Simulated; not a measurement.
# Gate voltage at the highest density: 1T-HfTe2 monolayer

A layer charged from two gates alike needs a voltage that grows with the carrier density; the slope is e over the total capacitance.

**Method.** Plane waves with PAW datasets (the program's set soft_2), PBE-D3(BJ); isolated slab, charged sheets 5 Å from the outer atoms behind model barriers, atoms held, Fermi-Dirac smearing of 0.02585 eV. The voltage is that of the gates (their mean) against the layer's Fermi level, from the uncharged case, which has no gap over 0.05 eV.

| run | added electrons (10¹³ per cm²) | gate voltage (V) |
| --- | --- | --- |
| run 1 | 0.50 | 0.18 |
| run 2 | 2.00 | 0.70 |
| run 3 | 6.00 | ? |

**Question.** What value belongs in the row marked “?”, and how far can the other rows tell?

Two rows fix a line: slope = (0.70 − 0.18) / (2.00 − 0.50) = 0.3467, intercept 0.0066. The capacitance is 1.602/0.3467 = 4.62 µF/cm², against 3.54 µF/cm² for plates 5 Å apart in vacuum on both sides; it is the larger, as where the added charge has its centre outside the outer atoms (not examined here). At 6.00 it gives 0.3467 × 6.00 + 0.0066 = 2.09 V, beyond the rows fitted. Rounding of the rows alone allows about ±0.032 V there; two rows can't show whether the line holds.

The run itself gives 2.10 V: a miss of +0.01 V, or 0.5 % of the value. The line holds within the rounding of the rows.

Caveats: The gates are model sheets, not atoms, and low densities sample few k-points. Spin-orbit coupling is left out, which changes the bands of elements this heavy.

Wall times in the study that this comes from, which may hold more runs than are used here (PBE-D3(BJ), HfTe2, 3 atoms, cutoff 420 eV), all on 4 threads of Arm Neoverse V1, shared host:

| run | charge | k-mesh | wall time |
| --- | --- | --- | --- |
| cell relaxation | 0 | 12×12×1 | 37 s |
| SCF, bands and DOS | 0 | 42×42×1 | 2 min |
| SCF and bands | -0.006602 | 42×42×1 | 2.2 min |
| SCF and bands | +0.006602 | 42×42×1 | 2.2 min |
| SCF and bands | -0.026408 | 42×42×1 | 2.2 min |
| SCF and bands | +0.026408 | 42×42×1 | 2.3 min |
| SCF, bands and DOS | -0.079226 | 42×42×1 | 2.4 min |
| SCF, bands and DOS | +0.079226 | 42×42×1 | 2.4 min |
| relaxation of atoms | +0.079226 | 18×18×1 | 59 s |
| relaxation of atoms | -0.079226 | 18×18×1 | 62 s |
